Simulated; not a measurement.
## Scatterers in a linear Al chain

Wanted: T(E), conductance and thermopower of the chain with each of a few defects.

Calculated with an electronic-structure code; DFT PBE, plane waves, PAW; relaxation of a chain's period, in the first sound run; inputs show where later runs differ.

### 1. The starting structure

The cell holds 1 atom: 1 Al. Its edges and angles: a = 7.500 Å, b = 7.500 Å, c = 2.251 Å, α = 90.0°, β = 90.0°, γ = 90.0°. Vacuum lies along a and b. The structure's axis is c.

### 2. The relaxed wire

Band widths follow the bond lengths, so the chain is relaxed first. The atoms and the third cell vector are free; the box across stays fixed as vacuum. Moments are seeded so that a magnetic state can form if it lies lower. A Fermi-Dirac smearing is set since the result may be a metal. The pressure printed is a third of the stress's trace over the whole box, vacuum included; only the stress along the axis is relaxed.

Contents of input.yaml:

```yaml
crystal:
  lattice:
    - [7.5, 0.0, 0.0]
    - [0.0, 7.5, 0.0]
    - [0.0, 0.0, 2.2506]
  atoms:
    - { symbol: Al, position: [0.5, 0.5, 0.0], spin: 0.5 }
magnetization:
  spin_polarized: true
kpoints:
  mp_grid: { grid: [1, 1, 36] }
scf:
  occupations: { method: fermi_dirac, width: 0.05 }
hamiltonian:
  xc: pbe
relax:
  cell: { fix: [a, b, alpha, beta, gamma] }
  max_steps: 60
```

Launch:

```sh
$ dft run input.yaml --threads 4 --pin off --max-ram 8192MiB --backend cpu --events-out ev --progress --plain --runs-dir out
```

Numbers of over 12 decimals in the logs are rounded to 6 here.

The program printed:

```text
Engine: dft, aarch64-unknown-linux-gnu
Pseudopotentials: kind: paw
Pseudopotential: Al, paw, valence charge 3, recommended cutoff 420 eV (normal), Al.paw
Functional definition: PBE
  parameter kappa = 0.804
  parameter beta = 0.066725
  exchange = pbe_x(kappa = kappa, mu = beta*pi^2/3)
  correlation = pbe_c(beta = beta)
Crystal: 1 atoms, lattice volume = 126.596 Å³
Basis set: ecut = 420 eV, 2463 PW (Γ), exchange–correlation on 108×108×32 points (8 copies of the dense FFT grid, shifted against one another)
Bands: 6, of which v1, the nominal top of the filled ones, is band 2 counted from 1 (1 counted from 0)
Symmetry: 16 space group operations
Space group: P4/mmm (ITA 123), of the structure as read, at distance tolerance 5.0e-5 Å
Magnetic group: BNS 123.339 (UNI 999), of the structure as read, at distance tolerance 5.0e-5 Å
k-points: 19 of 36
Non-local potential: Al, projectors of the file, l = 0: 2, l = 1: 2, l = 2: 1
PAW form: soft (Blöchl's): semilocal exchange-correlation on the pseudo side does not see the compensation charge
PAW one-centre angular grid: Al, 110 points (default); XC on 64 Gauss nodes
Initial density: superposition of atomic densities (neutral atoms: chi_scale 0, normalization atom)
Starting moments: Σ|m| = 0.5 μB on 1 of 1 site
Initial wavefunctions: pseudopotential atomic-orbital guess
Functional: x = pbe(κ = 0.804, μ = 0.219515), c = pbe(β = 0.066725)
SCF iter   1: F=—  HF=-535.624706 eV  |F-HF|=—  |Δ(HF+E_count)|=         —  Δρ=1.09e-2 (↑8.44e-3 ↓1.09e-2)  dr2=6.71e-1  dr2_m=7.73e-3  M=0.274 μB ∫|m|=0.274 μB  β_m=0.30  ethr=3.10e-3  ⟨swp⟩=6.4  Hψ=2669  notcnv=0
preconditioner: auto → LDOS  [metal: Δε(μ)=0.097 eV  Ē_g=7.841 eV  σ=0.050 eV  W_gap=0.45  n_scr=8 (ndim 8)  ℏωp=5.5 eV  f_vac=0.381  D(μ)=1.32/eV (n_scr^D=8)]
spin=Collinear: LDOS preconditioning applied to the charge; magnetization (m = ρ↑ − ρ↓) channel mixes plain (no charge-response kernel on spin).
SCF iter   2: F=—  HF=-535.526384 eV  |F-HF|=—  |Δ(HF+E_count)|=   9.83e-2  Δρ=8.03e-3 (↑6.17e-3 ↓8.03e-3)  dr2=3.74e-1  dr2_m=4.78e-3  M=0.243 μB ∫|m|=0.243 μB  β_m=0.30  ethr=3.10e-3  ⟨swp⟩=2.1  Hψ=640  notcnv=0  defer=16
preconditioner: auto → none  [insulator: Δε(μ)=0.147 eV  Ē_g=7.954 eV  σ=0.050 eV  W_gap=0.62  n_scr=8 (ndim 8)  ℏωp=5.7 eV  f_vac=0.414  D(μ)=1.18/eV (n_scr^D=8)  ε∞_Penn≈1.5]
SCF iter   3: F=—  HF=-535.378825 eV  |F-HF|=—  |Δ(HF+E_count)|=   1.48e-1  Δρ=3.21e-3 (↑3.21e-3 ↓2.73e-3)  dr2=1.39e-2  dr2_m=2.96e-3  M=0.213 μB ∫|m|=0.213 μB  β_m=0.30  ethr=3.10e-3  ⟨swp⟩=2.4  Hψ=434  notcnv=0  defer=16
SCF iter   4: F=—  HF=-535.403593 eV  |F-HF|=—  |Δ(HF+E_count)|=   2.48e-2  Δρ=1.80e-3 (↑1.57e-3 ↓1.80e-3)  dr2=4.56e-3  dr2_m=1.72e-3  M=0.195 μB ∫|m|=0.196 μB  β_m=0.30  ethr=4.63e-4  ⟨swp⟩=2.8  Hψ=472  notcnv=0  defer=19
SCF iter   5: F=—  HF=-535.410619 eV  |F-HF|=—  |Δ(HF+E_count)|=   7.03e-3  Δρ=9.94e-4 (↑9.94e-4 ↓9.35e-4)  dr2=2.63e-5  dr2_m=1.08e-3  M=0.178 μB ∫|m|=0.180 μB  β_m=0.30  ethr=1.52e-4  ⟨swp⟩=2.8  Hψ=410  notcnv=0  defer=19
SCF iter   6: F=—  HF=-535.411877 eV  |F-HF|=—  |Δ(HF+E_count)|=   1.26e-3  Δρ=7.82e-4 (↑7.82e-4 ↓7.74e-4)  dr2=2.64e-6  dr2_m=7.02e-4  M=0.164 μB ∫|m|=0.166 μB  β_m=0.30  ethr=8.77e-7  ⟨swp⟩=2.4  Hψ=376  notcnv=0  defer=19
SCF iter   7: F=—  HF=-535.412770 eV  |F-HF|=—  |Δ(HF+E_count)|=   8.93e-4  Δρ=6.45e-4 (↑6.39e-4 ↓6.45e-4)  dr2=3.35e-7  dr2_m=4.79e-4  M=0.151 μB ∫|m|=0.153 μB  β_m=0.30  ethr=8.81e-8  ⟨swp⟩=2.1  Hψ=383  notcnv=0  defer=19
Mixer restart at iter 7: flushing history
spin-set hold released at iteration 7 (site moments contracting): the magnetisation degrees of freedom join the quasi-Newton model from the next iteration; the mixer history was flushed
SCF iter   8: F=—  HF=-535.413443 eV  |F-HF|=—  |Δ(HF+E_count)|=   6.73e-4  Δρ=5.44e-4 (↑5.43e-4 ↓5.44e-4)  dr2=3.16e-8  dr2_m=3.42e-4  M=0.138 μB ∫|m|=0.140 μB  β_m=0.43  ethr=1.12e-8  ⟨swp⟩=2.8  Hψ=317  notcnv=0  defer=19
SCF iter   9: F=—  HF=-535.415368 eV  |F-HF|=—  |Δ(HF+E_count)|=   1.92e-3  Δρ=2.97e-4 (↑2.97e-4 ↓2.96e-4)  dr2=1.81e-8  dr2_m=1.02e-4  M=0.085 μB ∫|m|=0.088 μB  β_m=0.44  ethr=1.05e-9  ⟨swp⟩=4.1  Hψ=482  notcnv=0  defer=19
SCF iter  10: F=—  HF=-535.416627 eV  |F-HF|=—  |Δ(HF+E_count)|=   1.26e-3  Δρ=1.36e-4 (↑1.29e-4 ↓1.36e-4)  dr2=1.77e-6  dr2_m=2.02e-5  M=0.033 μB ∫|m|=0.034 μB  β_m=0.73  ethr=6.02e-10  ⟨swp⟩=5.1  Hψ=471  notcnv=0  defer=19
SCF iter  11: F=—  HF=-535.416830 eV  |F-HF|=—  |Δ(HF+E_count)|=   2.04e-4  Δρ=1.97e-5 (↑1.97e-5 ↓1.51e-5)  dr2=1.67e-7  dr2_m=3.40e-7  M=-0.003 μB ∫|m|=0.003 μB  β_m=0.69  ethr=6.02e-10  ⟨swp⟩=5.2  Hψ=504  notcnv=0  defer=19
SCF iter  12: F=—  HF=-535.416832 eV  |F-HF|=—  |Δ(HF+E_count)|=   2.02e-6  Δρ=3.52e-6 (↑3.52e-6 ↓3.41e-6)  dr2=8.39e-10  dr2_m=1.38e-8  M=0.000 μB ∫|m|=0.000 μB  β_m=0.84  ethr=6.02e-10  ⟨swp⟩=4.9  Hψ=563  notcnv=0
SCF iter  13: F=—  HF=-535.416832 eV  |F-HF|=—  |Δ(HF+E_count)|=   4.97e-8  Δρ=1.21e-6 (↑1.21e-6 ↓1.12e-6)  dr2=2.81e-10  dr2_m=1.56e-9  M=-0.000 μB ∫|m|=0.000 μB  β_m=0.92  ethr=2.80e-11  ⟨swp⟩=4.0  Hψ=506  notcnv=0
SCF iter  14: F=—  HF=-535.416832 eV  |F-HF|=—  |Δ(HF+E_count)|=   1.98e-8  Δρ=7.04e-8 (↑6.98e-8 ↓7.04e-8)  dr2=8.50e-14  dr2_m=5.70e-12  M=-0.000 μB ∫|m|=0.000 μB  β_m=0.96  ethr=9.38e-12  ⟨swp⟩=3.8  Hψ=473  notcnv=0
SCF iter  15: F=-535.416832 eV  HF=-535.416832 eV  |F-HF|=3.41e-13  |Δ(HF+E_count)|=  6.98e-11  Δρ=9.59e-9 (↑9.59e-9 ↓8.72e-9)  dr2=9.71e-15  dr2_m=9.64e-14  M=-0.000 μB ∫|m|=0.000 μB  ethr=1.00e-12  ⟨swp⟩=2.0  Hψ=381  notcnv=0
WARN: the starting moments were not kept: the SCF closed with an absolute magnetisation of 2.1e-6 μB, where they sum to 0.5 μB in size (1 site). That is at most 0.1 of that sum. Measured as dr2_m measures the in/out step, that magnetisation stands 3.4e-13 eV from none, at or under the dr2_threshold of 1.0e-7 eV: it is no larger than a step whose dr2_m would equal this threshold. The system may hold no moment; this SC [...]
SCF 1 converged in 15 iterations: F = -535.416832 eV  dr2 = 9.71e-15
  greatest PAW one-centre occupation: 0.508 electrons in one spin orbital (limit 2), on the Al atom at site 0 (counted from 0), in its partial waves of l = 0
relax step   1: F+E_penalty+E_count = -535.41683240 eV  Δ(F+E_penalty+E_count) = +0.000e0 eV  max|allowed force component| = 0.000e0 eV/Å  Δτ_max = 0.0000 Å  P = +2.042 GPa  Ω = 126.596 Å³  fix = [a, b, alpha, beta, gamma]  reactions: a +0.205, b +0.205 GPa  (15 SCF iters, dr2 threshold 1.00e-7 eV, accepted)
Crystal: 1 atoms, lattice volume = 132.127 Å³
[...]
SCF iter   5: F=-535.565011 eV  HF=-535.565011 eV  |F-HF|=1.84e-7  |Δ(HF+E_count)|=   6.21e-7  Δρ=5.98e-6 (↑5.98e-6 ↓5.79e-6)  dr2=1.58e-9  dr2_m=4.24e-8  M=-0.002 μB ∫|m|=0.002 μB  β_m=0.86  ethr=3.33e-9  ⟨swp⟩=4.2  Hψ=535  notcnv=0
iter 6 did not close the SCF: its close was put off for a magnetic moment that had not settled (scf_convergence_deferred on its scf_iter line)
SCF iter   6: F=-535.565012 eV  HF=-535.565012 eV  |F-HF|=3.59e-8  |Δ(HF+E_count)|=   5.72e-7  Δρ=3.15e-6 (↑2.08e-6 ↓3.15e-6)  dr2=3.35e-9  dr2_m=8.02e-9  M=-0.001 μB ∫|m|=0.001 μB  β_m=0.93  ethr=5.27e-11  ⟨swp⟩=1.2  Hψ=711  notcnv=0
iter 7 did not close the SCF: its close was put off for a magnetic moment that had not settled (scf_convergence_deferred on its scf_iter line)
SCF iter   7: F=-535.565012 eV  HF=-535.565012 eV  |F-HF|=6.39e-9  |Δ(HF+E_count)|=   1.09e-7  Δρ=1.09e-6 (↑1.09e-6 ↓1.05e-6)  dr2=2.29e-11  dr2_m=1.41e-9  M=-0.000 μB ∫|m|=0.000 μB  β_m=0.96  ethr=5.27e-11  ⟨swp⟩=1.0  Hψ=698  notcnv=0
SCF iter   8: F=-535.565012 eV  HF=-535.565012 eV  |F-HF|=1.52e-11  |Δ(HF+E_count)|=   2.32e-8  Δρ=1.23e-7 (↑1.23e-7 ↓8.25e-8)  dr2=5.89e-11  dr2_m=1.91e-12  M=0.000 μB ∫|m|=0.000 μB  ethr=1.00e-12  ⟨swp⟩=1.0  Hψ=762  notcnv=0
the starting moments were not kept: the SCF closed with an absolute magnetisation of 2.8e-6 μB, where they sum to 0.5 μB in size (1 site). That is at most 0.1 of that sum. Measured as dr2_m measures the in/out step, that magnetisation stands 6.0e-13 eV from none, at or under the dr2_threshold of 1.0e-7 eV: it is no larger than a step whose dr2_m would equal this threshold.
SCF 3 converged in 8 iterations: F = -535.565012 eV  dr2 = 5.89e-11
  greatest PAW one-centre occupation: 0.486 electrons in one spin orbital (limit 2), on the Al atom at site 0 (counted from 0), in its partial waves of l = 0
relax step   3: F+E_penalty+E_count = -535.56501172 eV  Δ(F+E_penalty+E_count) = -2.018e-2 eV  max|allowed force component| = 0.000e0 eV/Å  Δτ_max = 0.0000 Å  P = +0.280 GPa  Ω = 134.939 Å³  energy of the carried Pulay correction = -4.887e-4 eV  fix = [a, b, alpha, beta, gamma]  reactions: a +0.201, b +0.201 GPa  (8 SCF iters, dr2 threshold 1.00e-7 eV, accepted)
[...]
relax step   4: F+E_penalty+E_count = -535.56621365 eV  Δ(F+E_penalty+E_count) = -1.202e-3 eV  max|allowed force component| = 0.000e0 eV/Å  Δτ_max = 0.0000 Å  P = +0.136 GPa  Ω = 135.855 Å³  energy of the carried Pulay correction = -5.407e-4 eV  fix = [a, b, alpha, beta, gamma]  reactions: a +0.200, b +0.200 GPa  (8 SCF iters, dr2 threshold 1.00e-7 eV, accepted)
Basis set: ecut = 420 eV, 2633 PW (Γ), exchange–correlation on 108×108×36 points (8 copies of the dense FFT grid, shifted against one another)
Initial wavefunctions: pseudopotential atomic-orbital guess (no wavefunctions were taken with the density)
iter 1 solved again at ethr=1.05e-6 eV; its pass at ethr=3.10e-3 eV (dr2=3.16e-5 eV) is discarded
SCF iter   1: F=—  HF=-535.567335 eV  |F-HF|=—  |Δ(HF+E_count)|=         —  Δρ=2.57e-5 (↑2.57e-5 ↓2.57e-5)  dr2=3.53e-7  dr2_m=9.11e-14  M=0.000 μB ∫|m|=0.000 μB  β_m=0.30  ethr=1.05e-6  ⟨swp⟩=2.7  Hψ=3252  notcnv=0
preconditioner: auto → none  [insulator: Δε(μ)=0.167 eV  Ē_g=7.089 eV  σ=0.050 eV  W_gap=0.68  n_scr=8 (ndim 8)  ℏωp=5.5 eV  f_vac=0.475  D(μ)=1.27/eV (n_scr^D=8)  ε∞_Penn≈1.6]
SCF iter   2: F=—  HF=-535.567338 eV  |F-HF|=—  |Δ(HF+E_count)|=   3.67e-6  Δρ=1.82e-5 (↑1.82e-5 ↓1.82e-5)  dr2=1.68e-7  dr2_m=6.66e-14  M=0.000 μB ∫|m|=0.000 μB  β_m=0.62  ethr=1.18e-8  ⟨swp⟩=2.1  Hψ=284  notcnv=0
SCF iter   3: F=—  HF=-535.567347 eV  |F-HF|=—  |Δ(HF+E_count)|=   9.00e-6  Δρ=9.74e-7 (↑9.73e-7 ↓9.74e-7)  dr2=1.19e-9  dr2_m=2.31e-14  M=0.000 μB ∫|m|=0.000 μB  β_m=0.72  ethr=5.60e-9  ⟨swp⟩=2.0  Hψ=294  notcnv=0
SCF iter   4: F=—  HF=-535.567347 eV  |F-HF|=—  |Δ(HF+E_count)|=   6.99e-9  Δρ=5.60e-8 (↑5.53e-8 ↓5.60e-8)  dr2=2.68e-11  dr2_m=1.42e-14  M=0.000 μB ∫|m|=0.000 μB  β_m=0.71  ethr=3.96e-11  ⟨swp⟩=2.0  Hψ=290  notcnv=0
SCF iter   5: F=—  HF=-535.567347 eV  |F-HF|=—  |Δ(HF+E_count)|=   8.54e-9  Δρ=4.53e-8 (↑4.52e-8 ↓4.53e-8)  dr2=2.73e-11  dr2_m=1.04e-14  M=0.000 μB ∫|m|=0.000 μB  β_m=0.71  ethr=1.00e-12  ⟨swp⟩=8.1  Hψ=946  notcnv=0
SCF iter   6: F=-535.567347 eV  HF=-535.567347 eV  |F-HF|=3.18e-12  |Δ(HF+E_count)|=  1.34e-10  Δρ=2.66e-8 (↑2.57e-8 ↓2.66e-8)  dr2=6.47e-12  dr2_m=6.66e-15  M=0.000 μB ∫|m|=0.000 μB  ethr=1.00e-12  ⟨swp⟩=4.0  Hψ=818  notcnv=0
the starting moments were not kept: the SCF closed with an absolute magnetisation of 1.0e-6 μB, where they sum to 0.5 μB in size (1 site). That is at most 0.1 of that sum. Measured as dr2_m measures the in/out step, that magnetisation stands 7.0e-14 eV from none, at or under the dr2_threshold of 1.0e-11 eV: it is no larger than a step whose dr2_m would equal this threshold.
SCF 5 converged in 6 iterations: F = -535.567347 eV  dr2 = 6.47e-12
relax step   5: F+E_penalty+E_count = -535.56734720 eV  Δ(F+E_penalty+E_count) = -1.134e-3 eV  max|allowed force component| = 0.000e0 eV/Å  Δτ_max = 0.0000 Å  P = +0.147 GPa  Ω = 135.855 Å³  fix = [a, b, alpha, beta, gamma]  reactions: a +0.206, b +0.206 GPa  stress off target by 2.88e-2 GPa on what of the cell is left free  SCF on the basis re-selected at this cell (its energy is not comparable with the rows above)  (6 SCF iters)
basis re-selected at this cell: Δ(F+E_penalty+E_count) = -1.134e-3 eV, ΔP = +0.011 GPa vs the last step (what re-selecting the basis moved, of the pressure what is left beyond the Pulay correction that the steps carried, after the strain that the cell walked since its last selection, with what the two solves' SCF thresholds leave and, on support functions, any second-order correction that the steps lacked; it is no measure of the basis error at this ecutwfc). The dense FFT grid was sized anew with the basis: this SCF ran on 54×54×18 points, the steps before it on 54×54×16, so part of this shift can come from that change (see relax.cell in the input reference). [rest of the remark cut]
SCF converged after 6 iterations
Magnetization: 0.0000 μB (1.5000 up, 1.5000 down)
Absolute magnetization: 0.0000 μB (∫|ρ↑−ρ↓|, with the PAW one-centre terms)
Spin contamination: 0.0000 ħ² per cell (⟨S²⟩ above its minimum at these occupations)
Per-site moments (μB) at R_I (Å): [(1.586197281073068e-7, 0.996267)]
Free energy (F): -535.567347 eV
Harris-Foulkes:  -535.567347 eV  (|F-HF|=3.18e-12)
Internal energy: -535.556339 eV  (E = F + TS)
E sigma→0 (E₀):  -535.561843 eV
Entropy (-TS):   -0.011008 eV (-11.008 meV/atom)
Fermi energy:    -2.517210 eV
--- Per-component energies (eV) ---
  E_band       = -16.705831
  E_kinetic    = 19.220523
  E_local      = -73.565392  (includes V_loc(G=0)·N_el)
  E_nonlocal   = 11.198133
  E_hartree    = 27.592665
  E_xc         = -36.813498
  E_vxc        = -24.965564  (∫ρ·V_xc dr)
  E_paw        = -467.448410  (= ΣΔE_a)
  E_vpaw       = -3.778875  (= ΣTr[D̂ρ^β])
  E_aug_tail   = -0.000002  (compensation charges beyond the density's cutoff)
  E_ewald      = -15.740358
  E_smearing   = -0.011008  (= −TS)
  E_closure    = 0.000000  (closes the sum)
  Σ components = -535.567347   (vs F -535.567347, Δ=0.00e0)
--- Forces (eV/Å), atoms counted from 1 ---
  atom   1  Al     0.00000000    -0.00000000     0.00000000
  max |Σ_I F_I| component: 1.97e-31 eV/Å
--- Stress (GPa, compression-positive) ---
        0.205513       0.000000       0.000000
        0.000000       0.205513       0.000000
        0.000000       0.000000       0.028842
  P = ⅓ Tr σ = 0.1466 GPa (1.466 kbar)
--- Relaxed structure (4 steps of the walk, 4 accepted, 1 SCFs on fresh bases) ---
  F+E_penalty+E_count = -535.56734720 eV   max|allowed force component| = 0.000e0 eV/Å   (the final SCF, on the basis selected at the relaxed cell)
  cell:  # Å, volume = 135.8546 Å³
    - [7.5, 0.0, 0.0]
    - [0.0, 7.5, 0.0]
    - [0.0, 0.0, 2.415193]
  atoms:
    - { symbol: Al, position: [0.5, 0.5, 0.0] }
```

Elapsed: 4.6 s, on 4 threads of Arm Neoverse V1, shared host; peak memory 0.34 GiB.

Step by step:

```
step  energy less that of the first step (eV)  largest force component (eV/Å)  pressure (GPa)  volume (Å³)
   1                                   0.0000                          0.0000            2.04       126.60
   2                                  -0.1280                          0.0000            0.78       132.13
   3                                  -0.1482                          0.0000            0.28       134.94
   4                                  -0.1494                          0.0000            0.14       135.85
  5*                                  -0.1505                          0.0000            0.15       135.85
```

Relaxation steps marked * repeat the geometry before them on a plane-wave basis chosen anew for their cell, so energy and pressure can jump there.

```
cell as run  before  after  change
      c (Å)   2.251  2.415  +7.3 %
```

The relaxed structure:

```cif
data_structure
_symmetry_space_group_name_H-M 'P 1'
_symmetry_Int_Tables_number 1
_cell_length_a 7.5000
_cell_length_b 7.5000
_cell_length_c 2.4152
_cell_angle_alpha 90.000
_cell_angle_beta 90.000
_cell_angle_gamma 90.000
_cell_volume 135.85
loop_
_atom_site_label
_atom_site_type_symbol
_atom_site_fract_x
_atom_site_fract_y
_atom_site_fract_z
_atom_site_occupancy
Al1 Al 0.50000 0.50000 0.00000 1
```

This step gave:

```
energy at zero smearing    : -535.5618 eV
cell length along the wire : 2.415 Å
```

The cell's length comes to 2.415 Å with no moment.

(Part 1 of 5 ends here.)

[Logs are printed without paths, hosts, clocks, repeated set-up lines and the standing remarks that a program may print on its own settings, such as how far it seeks lower states.]

[Hosts, paths, dates, database ids (printed as entryN), source tags and the programs' standing remarks are cut or masked in the printed files.]
